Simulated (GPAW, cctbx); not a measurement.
# Reading charge transfer from structure factors

Cd2Si4AgRh3, P-4m2 (no. 115), a = 4.1813 Å, b = 4.1813 Å, c = 9.6295 Å, α = 90.00°, β = 90.00°, γ = 90.00°.

| atom | mult. | x | y | z |
| --- | --- | --- | --- | --- |
| Cd1 | 2 | 0 | 1/2 | 0.2528 |
| Ag1 | 1 | 1/2 | 1/2 | 0 |
| Rh1 | 1 | 1/2 | 1/2 | 1/2 |
| Rh2 | 1 | 0 | 0 | 0 |
| Rh3 | 1 | 0 | 0 | 1/2 |
| Si1 | 2 | 0 | 1/2 | 0.6219 |
| Si2 | 2 | 1/2 | 0 | 0.1394 |

The start was made by putting kin elements into a known structure type; the compound need not exist, or be stable, in this form.

Absolute values of the static structure factors of the conventional cell from DFT (PBE, GPAW) against free spherical atoms, in electrons:

| hkl | d (Å) | free atoms | crystal |
| --- | --- | --- | --- |
| 001 | 9.630 | 1.75 | 1.83 |
| 002 | 4.815 | 76.03 | 76.47 |
| 100 | 4.181 | 2.15 | 1.93 |
| 101 | 3.835 | 53.19 | 52.56 |
| 003 | 3.210 | 2.11 | 1.93 |
| 102 | 3.157 | 3.34 | 3.22 |
| 110 | 2.957 | 30.58 | 30.33 |
| 111 | 2.826 | 5.15 | 5.05 |
| 103 | 2.546 | 102.32 | 102.14 |
| 112 | 2.519 | 227.17 | 226.67 |

**Question.** Which way does charge move, and which reflections show it best?

Project each element's phase sum on the total phase. |F| rises if density moves to atoms that scatter in phase and falls if it moves to atoms that scatter against it; the rule is for low angles, since changes of shape take over beyond. Where all elements are in phase the terms compete, and the compactness of the donor's and the acceptor's density matters too.

| hkl | Cd in phase | Ag in phase | Rh in phase | Si in phase | change (e) | (%) |
| --- | --- | --- | --- | --- | --- | --- |
| 001 | 0.0 | -1.0 | +1.0 | +0.2 | +0.08 | +4.7 |
| 002 | -2.0 | +1.0 | +3.0 | -0.3 | +0.45 | +0.6 |
| 100 | 0.0 | +1.0 | -1.0 | 0.0 | -0.21 | -9.9 |
| 101 | +2.0 | 0.0 | 0.0 | -2.9 | -0.62 | -1.2 |
| 003 | +0.1 | +1.0 | -1.0 | -0.4 | -0.18 | -8.5 |
| 102 | +0.1 | +0.7 | -0.7 | 0.0 | -0.12 | -3.7 |
| 110 | -2.0 | +1.0 | +3.0 | -4.0 | -0.25 | -0.8 |
| 111 | 0.0 | +1.0 | -1.0 | +0.2 | -0.10 | -2.0 |

Low-angle reflections that set elements apart and change by more than 0.05 e: 001, 002, 100, 101, 003, 102, 110 and 111. The signs fit a gain of density on Rh and Si and a loss on Cd and Ag, apart from 110. The best witness is 100, -9.9 %, where Si enters with 0.0. The real-space density agrees: Voronoi charges Cd +0.38, Ag +0.15, Rh -0.08, Si -0.17 e. The shortest bond, Si–Si, has Δρ = +0.20 e/Å³ at its midpoint, a covalent bond charge.

Run times and hardware (Cd2Si4AgRh3), on shared hosts:

| program | run | level | atoms | k-mesh | cutoff | hardware | wall time |
| --- | --- | --- | --- | --- | --- | --- | --- |
| GPAW | relaxation | PBE | 10 | 5×5×2 | 570 eV | 4 MPI ranks of Intel Xeon Platinum 8488C (Sapphire Rapids) | 5.8 min |
| GPAW | SCF and density | PBE | 10 | 6×6×3 | 450 eV | 4 MPI ranks of Intel Xeon Platinum 8488C (Sapphire Rapids) | 35 s |
| cctbx | structure factors | – | – | – | – | 1 thread of Intel Xeon Platinum 8488C (Sapphire Rapids) | 0.24 s |

Each time is that of one step. Some steps read the files of earlier runs, which need not all be listed here.
